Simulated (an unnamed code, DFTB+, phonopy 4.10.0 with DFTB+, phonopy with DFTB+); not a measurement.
# BeC2 (I4/mmm): cheap methods against DFT phonons, part 3 of 4

Aim: how near do cheap force models come to DFT for the phonons of BeC2 (I4/mmm)?

unnamed code; DFT PBE, scalar-relativistic, plane waves, PAW (first level; the others are named where they enter).

So far, highest frequency (cm⁻¹): step 6 (reference phonons by linear response) 2043.

The structure was built from a prototype and need not be the compound's stable phase.

### 9. Force constants by phonopy, DFTB+ GFN1-xTB

Level of this step: GFN1-xTB tight binding, periodic (phonopy 4.10.0 with DFTB+).

Forces over shifts give the constants, symmetry fills in the rest, and the drift of the forces is removed so that the acoustic modes vanish at Γ. Only wavevectors that fit the supercell are exact.

phonons.py

```python
import numpy as np
import phonopy

ph = phonopy.load('phonopy_disp.yaml', produce_fc=False, is_nac=False)
f = np.load('forces.npy')
ph.forces = f - f.mean(axis=1, keepdims=True)
ph.produce_force_constants()
ph.symmetrize_force_constants()
ph.run_mesh([3, 3, 3], is_gamma_center=True)
m = ph.get_mesh_dict()
for q, w, x in zip(m['qpoints'], m['weights'], m['frequencies']):
    print('q', np.round(q, 4), 'weight', w, 'THz', np.round(x, 3))
ph.run_mesh([15, 15, 15], is_gamma_center=True)
ph.run_thermal_properties(temperatures=[100, 300], cutoff_frequency=0.05)
for t, F, S, C in zip(*ph.thermal_properties.thermal_properties):
    print(f'T {t:.0f} K  F {F:.3f} kJ/mol  S {S:.3f} J/K/mol  Cv {C:.3f} J/K/mol')
```

Launch:

```
> python phonons.py
```

Output:

```text
<dir> DeprecationWarning: get_mesh_dict() is deprecated. Use the mesh property to access the Mesh result object; its qpoints, weights, frequencies, eigenvectors, and group_velocities attributes replace the dict keys.
  m = ph.get_mesh_dict()
q [0. 0. 0.] weight 1 THz [-12.648 -12.648  -0.     -0.      0.     10.234  10.234  29.519  62.78 ]
q [0.3333 0.     0.    ] weight 8 THz [-9.815 -7.647  1.815  1.984  9.377  9.685 12.292 27.845 62.989]
q [0.3333 0.3333 0.    ] weight 8 THz [-9.166 -9.038 -1.375  5.262  9.722 10.036 12.82  27.251 62.993]
q [-0.3333  0.3333  0.    ] weight 4 THz [-12.269  -7.178  -5.719  -4.117   8.61    9.056  10.586  30.344  62.807]
q [-0.3333  0.3333  0.3333] weight 4 THz [-8.199 -7.205 -5.835  6.492  7.826  8.64   8.762 30.612 62.805]
q [-0.3333 -0.3333  0.3333] weight 2 THz [-9.13  -9.13   4.526  4.526  9.856  9.856 13.624 26.718 63.075]
T 100 K  F 24.822 kJ/mol  S 7.917 J/K/mol  Cv 12.817 J/K/mol
T 300 K  F 20.635 kJ/mol  S 32.894 J/K/mol  Cv 31.743 J/K/mol
```

Worked out from the results:

```
share of modes beyond 3i cm⁻¹ on the dense interpolated mesh       : 0.3136
lowest frequency on the path                                       : -421.9 cm⁻¹
highest optical zone-centre mode (no LO-TO term)                   : 2094 cm⁻¹
lowest optical zone-centre mode                                    : -421.9 cm⁻¹
lowest mode on the q mesh (acoustic ones at the zone centre apart) : -421.9 cm⁻¹
```

No LO-TO term; unit eigenvectors of the mass-weighted matrix. The modes at Γ (shares of kinetic energy by element, %) (negative means imaginary):

```tsv
mode	frequency (cm⁻¹)	Be %	C %
1	-421.9	73	27
2	-421.9	73	27
3	0.0	27	73
4	0.0	27	73
5	0.0	27	73
6	341.4	0	100
7	341.4	0	100
8	984.7	73	27
9	2094.1	0	100
```

Frequencies (cm⁻¹) at each irreducible wavevector; negative means imaginary. Frequencies by wavevector:

```tsv
q (fractions)	star	mode 1	mode 2	mode 3	mode 4	mode 5	mode 6	mode 7	mode 8	mode 9
0 0 0	1	-421.9	-421.9	0	0	0	341.4	341.4	984.6	2094
0.3333 0 0	8	-327.4	-255.1	60.53	66.16	312.8	323	410	928.8	2101
0.3333 0.3333 0	8	-305.8	-301.5	-45.88	175.5	324.3	334.8	427.6	909	2101
-0.3333 0.3333 0	4	-409.2	-239.4	-190.8	-137.3	287.2	302.1	353.1	1012	2095
-0.3333 0.3333 0.3333	4	-273.5	-240.3	-194.6	216.5	261	288.2	292.3	1021	2095
-0.3333 -0.3333 0.3333	2	-304.5	-304.5	151	151	328.8	328.8	454.4	891.2	2104
```

Phonopy, no LO-TO term. The phonon branches at the labelled points (cm⁻¹):

```tsv
point	branch 1	branch 2	branch 3	branch 4	branch 5	branch 6	branch 7	branch 8	branch 9
Γ	-422	-422	0	0	0	341	341	985	2094
halfway	-413	-230	-160	-115	196	307	349	1007	2095
X	-406	-271	-212	-155	264	358	365	1014	2095
halfway	-390	-292	-143	223	288	348	351	953	2098
P	-345	-345	79	79	338	338	533	844	2102
halfway	-324	-286	94	106	321	326	539	854	2103
N	-313	-209	134	148	298	309	545	863	2104
halfway	-354	-305	-82	-23	289	332	336	961	2098
Γ	-422	-422	0	0	0	341	341	985	2094
halfway	-323	-323	16	16	338	338	528	854	2105
M	-292	-292	-190	262	262	278	278	1014	2094
halfway	-291	-288	-190	264	264	276	278	1014	2094
S	-286	-278	-192	267	268	269	276	1016	2094
jump to S0	-286	-278	-192	267	268	269	276	1016	2094
halfway	-313	-231	-172	121	142	317	321	1016	2095
Γ	-422	-422	0	0	0	341	341	985	2094
jump to X	-406	-271	-212	-155	264	358	365	1014	2095
halfway	-310	-268	-207	-88	265	334	335	1018	2095
R	-282	-268	-194	235	264	284	289	1017	2094
jump to G	-282	-268	-194	235	264	284	289	1017	2094
halfway	-290	-285	-191	262	268	268	281	1015	2094
M	-292	-292	-190	262	262	278	278	1014	2094
```

The phonon branches as a text plot (rows in cm⁻¹; labels by their first letter):

```
   2053 |********************************************************
   1948 |
   1842 |
   1737 |
   1632 |
   1526 |
   1421 |
   1316 |
   1210 |
   1105 |
   1000 |***********           *******     **********************
    894 |           ***********       *****
    789 |
    684 |
    579 |             *******           *
    473 |            *       *         * *
    368 |*****************   **************        **********
    263 |    *******      *******    *     ********      ********
    157 |   *       **   ****    *        **     ***         *
     52 |  *          ***    **   ***   **          *****   *
    -53 |****        *         **** ****             ***   *
   -159 |  **********                       **********   ********
   -264 |  **********   ********         *************   ********
   -369 |*****************   ************           *******
         Γ       X    P    N       Γ         S|S       Γ|X   R|GM
```

The phonon density of states has structure finer than the step of the table below, so its rows give means over 100 cm⁻¹, whole bins alone (the curve runs from -432 to 2179 cm⁻¹). Peaks (cm⁻¹: height): Be -284.1: 0.0142, 996.5: 0.00545; C -103.5: 0.00558, 323.4: 0.0312, 2096.6: 0.0207.

Phonopy on the run's constants, 19x19x21 mesh, Gaussian sigma 18.6 cm-1. Phonon density of states against wavenumber; means over each step; values in 1/cm⁻¹/cell:

```tsv
wavenumber (cm⁻¹)	Be	C
-300	0.0118	9.4e-4
-200	0.00365	0.00141
-100	0.00108	0.00447
0	2.3e-4	0.00168
100	4.2e-4	0.00570
200	4.9e-4	0.00696
300	7.1e-4	0.0190
400	3.5e-4	0.00445
500	1.6e-4	0.00237
600	5.7e-6	2.9e-4
700	0	0
800	5.1e-4	2.1e-5
900	0.00368	5.7e-4
1000	0.00377	0.00138
1100	5.8e-5	2.3e-5
1200	0	0
1300	0	0
1400	0	0
1500	0	0
1600	0	0
1700	0	0
1800	0	0
1900	0	0
2000	2.7e-7	9.9e-5
2100	5.8e-5	0.00977
```

The thermal lines of the log leave the imaginary modes out and are not taken as results.

The highest mode goes from 2043 cm⁻¹ in the first level to 2106 cm⁻¹ in the same cell, which was relaxed with PBE and not with GFN1-xTB.

### 10. Side by side: unnamed-code PBE and DFTB+ GFN1-xTB

Modes are matched by rank at each shared wavevector, so modes of unlike symmetry can be paired where their order differs.

Worked out from the results:

- root-mean-square difference: 122.1 cm⁻¹
- largest difference: 361.6 cm⁻¹

The 12 of 51 modes that differ most. Frequencies side by side:

```tsv
q (reciprocal lattice)	mode	unnamed-code PBE (cm⁻¹)	DFTB+ GFN1-xTB (cm⁻¹)
0 0 0	1	-317.5	-421.9
0 0 0	2	-317.5	-421.9
0 0 0	8	1112	984.6
0 0 0.3333	3	96.08	-190.8
0 0 0.3333	4	113.4	-137.3
0 0.3333 0	2	106.5	-255.1
0 0.3333 0	4	180.6	66.16
0 0.3333 0.3333	2	-188.3	-301.5
0 0.3333 0.3333	3	153.3	-45.88
0.3333 0.3333 -0.3333	3	253.7	151
0.3333 -0.3333 0.3333	2	-118.7	-240.3
0.3333 -0.3333 0.3333	3	160.4	-194.6
```

Differences on the mesh leave out the acoustic modes at Γ and count each listed wavevector once.

The largest difference on the solved modes is 361.6 cm⁻¹, 18 % of the first level's highest frequency, between 106 and 255i cm⁻¹ as paired by rank.

### 11. Relaxing the cell, DFTB+ GFN1-xTB

A level has its own equilibrium cell, which is sought here; levels that aren't relaxed below take the first one's cell. 

relax.py

```python
import os
import numpy as np
from ase.io import read, write
from ase.units import Rydberg
from ase.calculators.dftb import Dftb
from ase.constraints import FixSymmetry
from ase.optimize import BFGS
from ase.filters import FrechetCellFilter

def calculator(label):
    return Dftb(label=label, directory=label, kpts={'size': (8, 8, 8), 'gamma': True}, Hamiltonian_='xTB', Hamiltonian_Method='GFN1-xTB', Hamiltonian_SCCTolerance=1e-8, Hamiltonian_MaxSCCIterations=200, Hamiltonian_Filling='Fermi { Temperature [K] = 300 }', Hamiltonian_Mixer='Broyden { MixingParameter = 0.1 }')

atoms = read('POSCAR')
atoms.set_constraint(FixSymmetry(atoms))
atoms.calc = calculator('relax')
opt = BFGS(FrechetCellFilter(atoms), trajectory='relax.traj')
if not opt.run(fmax=0.002, steps=60):
    raise RuntimeError('relaxation not converged')
print('cell', atoms.cell.cellpar().round(4), 'volume per atom', round(atoms.get_volume() / len(atoms), 4))
atoms.set_constraint()
if not os.environ.get('OMPI_COMM_WORLD_RANK', '0').strip('0'):
    write('POSCAR_relaxed', atoms, format='vasp', direct=True, parallel=False)
```

POSCAR

```
Be C 
 1.0000000000000000
    -1.9491028413886977    1.9491028413886977    2.3109644898461097
     1.9491028413886977   -1.9491028413886977    2.3109644898461097
     1.9491028413886977    1.9491028413886977   -2.3109644898461097
 Be  C  
   1   2
Direct
  0.0000000000000000  0.0000000000000000  0.0000000000000000
  0.6347028379255272  0.6347028379255271  0.0000000000000000
  0.3652971620744725  0.3652971620744725 -0.0000000000000000
```

Launch:

```
> OMP_NUM_THREADS=2 python relax.py
```

Output:

```text
[clock times left out]
Step          Energy          fmax
BFGS:    0     -134.122640        1.186377
BFGS:    1     -134.106994        2.330926
BFGS:    2     -134.134620        0.328808
[...]
BFGS:   19     -134.447951        0.004697
BFGS:   20     -134.447951        0.000458
cell [  4.1085   4.1085   4.1085 107.9165 107.9165 112.6275] volume per atom 17.7547
```

Relaxation path:

```tsv
step	energy less that of the first step (eV)	largest force (eV/Å)	volume (Å³)
1	0.0000	1.1864	35.12
2	0.0156	2.3341	35.18
3	-0.0120	0.0126	35.28
4	-0.0158	0.0776	35.43
5	-0.1181	2.2093	41.45
6	-0.1243	2.0757	41.27
7	-0.2095	0.7852	42.80
8	-0.2280	0.2785	44.81
9	-0.2347	0.1884	46.20
10	-0.3200	0.3076	52.70
11	-0.1688	1.0184	59.85
12	-0.3161	0.4221	54.43
13	-0.2456	0.0134	47.71
14	-0.2870	0.0133	50.32
15	-0.2525	0.4392	56.90
16	-0.3202	0.0803	52.43
17	-0.3251	0.1456	53.37
18	-0.3252	0.1141	53.26
19	-0.3253	0.0630	53.25
20	-0.3253	0.0048	53.26
21	-0.3253	0.0001	53.26
```

```tsv
cell as run	before	after	change
a (Å)	3.597	4.109	+14.2 %
b (Å)	3.597	4.109	+14.2 %
c (Å)	3.597	4.109	+14.2 %
α (°)	114.38	107.92	-5.6 %
β (°)	114.38	107.92	-5.6 %
γ (°)	100.05	112.63	+12.6 %
volume (Å³/atom)	11.71	17.75	+51.7 %
```

The relaxed structure:

```cif
data_structure
_symmetry_space_group_name_H-M 'P 1'
_symmetry_Int_Tables_number 1
_cell_length_a 4.1085
_cell_length_b 4.1085
_cell_length_c 4.1085
_cell_angle_alpha 107.917
_cell_angle_beta 107.917
_cell_angle_gamma 112.627
_cell_volume 53.26
loop_
_atom_site_label
_atom_site_type_symbol
_atom_site_fract_x
_atom_site_fract_y
_atom_site_fract_z
_atom_site_occupancy
Be1 Be 0.00000 0.00000 0.00000 1
C2 C 0.63411 0.63411 0.00000 1
C3 C 0.36589 0.36589 0.00000 1
```

Numbers from this step:

```
volume per atom : 17.75 Å³
```

Its volume is 51.7 % above that of the first level.

### 12. Forces on displaced supercells, DFTB+ GFN1-xTB (own cell)

forces.py

```python
import os
import numpy as np
from ase.io import read, write
from ase.units import Rydberg
from ase.calculators.dftb import Dftb
from glob import glob

def calculator(label):
    return Dftb(label=label, directory=label, kpts={'size': (3, 3, 3), 'gamma': True}, Hamiltonian_='xTB', Hamiltonian_Method='GFN1-xTB', Hamiltonian_SCCTolerance=1e-8, Hamiltonian_MaxSCCIterations=200, Hamiltonian_Filling='Fermi { Temperature [K] = 300 }', Hamiltonian_Mixer='Broyden { MixingParameter = 0.1 }')

forces = []
for name in sorted(glob('POSCAR-*')):
    atoms = read(name, format='vasp')
    atoms.calc = calculator(name.replace('POSCAR', 'disp'))
    forces.append(atoms.get_forces())
    print(name, 'energy', round(atoms.get_potential_energy(), 6), 'eV  largest force', round(float(abs(forces[-1]).max()), 5), 'eV/A', flush=True)
np.save('forces.npy', np.array(forces))
```

POSCAR

```
Be C 
 1.0000000000000000
    -2.4173384999999996    2.4173385000000001    2.2787596000000003
     2.4173385000000001   -2.4173385000000005    2.2787596000000008
     2.4173385000000005    2.4173385000000014   -2.2787596000000003
 Be  C  
   1   2
Direct
  0.0000000000000000  0.0000000000000000  0.0000000000000000
  0.6341058000000003  0.6341058000000002 -0.0000000000000000
  0.3658942000000000  0.3658942000000000  0.0000000000000000
```

displace.py

```python
import phonopy
from phonopy.interface.calculator import read_crystal_structure, write_supercells_with_displacements
cell, info = read_crystal_structure('POSCAR', interface_mode='vasp')
ph = phonopy.Phonopy(cell, supercell_matrix=[3, 3, 3], primitive_matrix='P')
ph.generate_displacements(distance=0.01)
write_supercells_with_displacements('vasp', ph.supercell, ph.supercells_with_displacements)
ph.save('phonopy_disp.yaml')
print(len(ph.supercells_with_displacements), 'displaced supercells of', len(ph.supercell), 'atoms')
```

Launch:

```
> python displace.py
> OMP_NUM_THREADS=2 python forces.py
```

Output:

```text
POSCAR-001 energy -3630.094006 eV  largest force 0.18 eV/A
POSCAR-002 energy -3630.092825 eV  largest force 0.61959 eV/A
POSCAR-003 energy -3630.092819 eV  largest force 0.63163 eV/A
```

The largest force components lie between 0.18 and 0.63 eV/Å.

### 13. From forces to phonons, DFTB+ GFN1-xTB (own cell)

phonons.py is that of step 9.

Launch:

```
> python phonons.py
```

Output:

```text
<dir> DeprecationWarning: get_mesh_dict() is deprecated. Use the mesh property to access the Mesh result object; its qpoints, weights, frequencies, eigenvectors, and group_velocities attributes replace the dict keys.
  m = ph.get_mesh_dict()
q [0. 0. 0.] weight 1 THz [-0.    -0.     0.     9.054  9.054  9.94   9.94  33.867 65.253]
q [0.3333 0.     0.    ] weight 8 THz [ 4.042  5.999  6.131  9.686 11.788 13.098 15.72  31.317 65.5  ]
q [-0.6667  0.3333  0.    ] weight 8 THz [ 6.061  6.719  9.637  9.886 13.071 13.282 15.568 31.118 65.445]
q [-0.3333  0.3333  0.    ] weight 4 THz [ 4.871  5.435  7.5    9.832 10.216 12.553 13.882 33.543 65.246]
q [-0.3333  0.3333  0.3333] weight 4 THz [ 4.106  6.568  7.311  9.517  9.813 10.138 13.531 33.394 65.217]
q [-0.3333 -0.3333  0.3333] weight 2 THz [ 3.637  3.637  7.538  7.538 11.524 11.524 15.452 31.13  65.416]
T 100 K  F 32.544 kJ/mol  S 7.145 J/K/mol  Cv 16.892 J/K/mol
T 300 K  F 27.337 kJ/mol  S 44.125 J/K/mol  Cv 48.848 J/K/mol
```

Numbers from this step:

| Item | Value |
| --- | --- |
| share of modes beyond 3i cm⁻¹ on the dense interpolated mesh | 0 |
| mean frequency | 608.1 cm⁻¹ |
| Debye temperature (second moment) | 1603 K |
| logarithmic mean frequency | 425.1 cm⁻¹ |
| lowest frequency on the path | 0 cm⁻¹ |
| highest optical zone-centre mode (no LO-TO term) | 2177 cm⁻¹ |
| lowest optical zone-centre mode | 302.0 cm⁻¹ |
| lowest mode on the q mesh (acoustic ones at the zone centre apart) | 121.3 cm⁻¹ |
| zero-point energy per atom | 113.1 meV |
| heat capacity at 300 K | 16.28 J/(mol atoms K) |
| vibrational entropy at 300 K | 14.76 J/(mol atoms K) |

No LO-TO term; unit eigenvectors of the mass-weighted matrix. Modes at Γ, with each element's share of the kinetic energy:

```tsv
mode	frequency (cm⁻¹)	Be %	C %
1	0.0	27	73
2	0.0	27	73
3	0.0	27	73
4	302.0	73	27
5	302.0	73	27
6	331.6	0	100
7	331.6	0	100
8	1129.7	73	27
9	2176.6	0	100
```

Displacements in mode 4 (302.0 cm⁻¹), the largest set to 1:
```
Be1 -0.09  1.00  0.00
C2   0.04 -0.38  0.00
C3   0.04 -0.38  0.00
```

Displacements in mode 9 (2176.6 cm⁻¹), the largest set to 1:
```
Be1  0.00  0.00  0.00
C2   0.00  0.00  1.00
C3   0.00  0.00 -1.00
```

Frequencies (cm⁻¹) at each irreducible wavevector; negative means imaginary. Frequencies by wavevector:

```tsv
q (fractions)	star	mode 1	mode 2	mode 3	mode 4	mode 5	mode 6	mode 7	mode 8	mode 9
0 0 0	1	0	0	0	302	302	331.6	331.6	1130	2177
0.3333 0 0	8	134.8	200.1	204.5	323.1	393.2	436.9	524.4	1045	2185
-0.6667 0.3333 0	8	202.2	224.1	321.4	329.8	436	443	519.3	1038	2183
-0.3333 0.3333 0	4	162.5	181.3	250.2	327.9	340.8	418.7	463.1	1119	2176
-0.3333 0.3333 0.3333	4	137	219.1	243.9	317.4	327.3	338.2	451.4	1114	2175
-0.3333 -0.3333 0.3333	2	121.3	121.3	251.4	251.4	384.4	384.4	515.4	1038	2182
```

Phonopy, no LO-TO term. Phonon branches along the path, in cm⁻¹:

```tsv
point	branch 1	branch 2	branch 3	branch 4	branch 5	branch 6	branch 7	branch 8	branch 9
Γ	0	0	0	302	302	332	332	1130	2177
halfway	137	165	214	331	337	376	415	1125	2177
X	183	189	279	323	344	461	505	1110	2176
halfway	208	217	242	317	330	397	422	1111	2175
M	145	145	219	312	312	348	348	1104	2174
halfway	116	195	240	322	329	336	487	1122	2176
Γ	0	0	0	302	302	332	332	1130	2177
halfway	124	124	195	195	400	400	625	987	2187
Z	144	144	234	309	309	350	350	1102	2174
jump to Z0	144	144	234	309	309	350	350	1102	2174
halfway	144	144	223	312	312	348	348	1103	2174
M	145	145	219	312	312	348	348	1104	2174
jump to X	183	189	279	323	344	461	505	1110	2176
halfway	192	250	336	336	416	464	488	1067	2180
P	209	209	340	340	466	466	624	981	2186
halfway	198	210	292	340	415	468	627	989	2187
N	152	187	216	341	397	470	630	996	2188
halfway	112	188	220	299	386	395	430	1079	2182
Γ	0	0	0	302	302	332	332	1130	2177
```

The phonon branches as a text plot (rows in cm⁻¹; labels by their first letter):

```
   2142 |********************************************************
   2051 |
   1960 |
   1868 |
   1777 |
   1686 |
   1595 |
   1504 |
   1413 |
   1322 |
   1230 |
   1139 |****************************       ****             ****
   1048 |                            ***  **    ***       ***
    957 |                               **         *******
    866 |
    775 |
    684 |
    592 |                              ***        *********
    501 |     *****         ***       *   *   ***************
    410 |   ****  *****  ***   **   ********         **********
    319 |***************************       **********************
    228 |   *********************   **  ***  ******************
    137 |  *****      ***********  * *********          ********
     46 |**                    ******                         ***
         Γ      X       M         Γ         ZM|X   P     N      Γ
```

[end of part 3 of 4]

[Host names and launcher messages were left out of these logs when they were recorded.]

[Logs are printed without paths, hosts, clocks, repeated set-up lines and the standing remarks that a program may print on its own settings, such as how far it seeks lower states.]

[Hosts, paths, dates, database ids (printed as entryN), source tags and the programs' standing remarks are cut or masked in the printed files.]
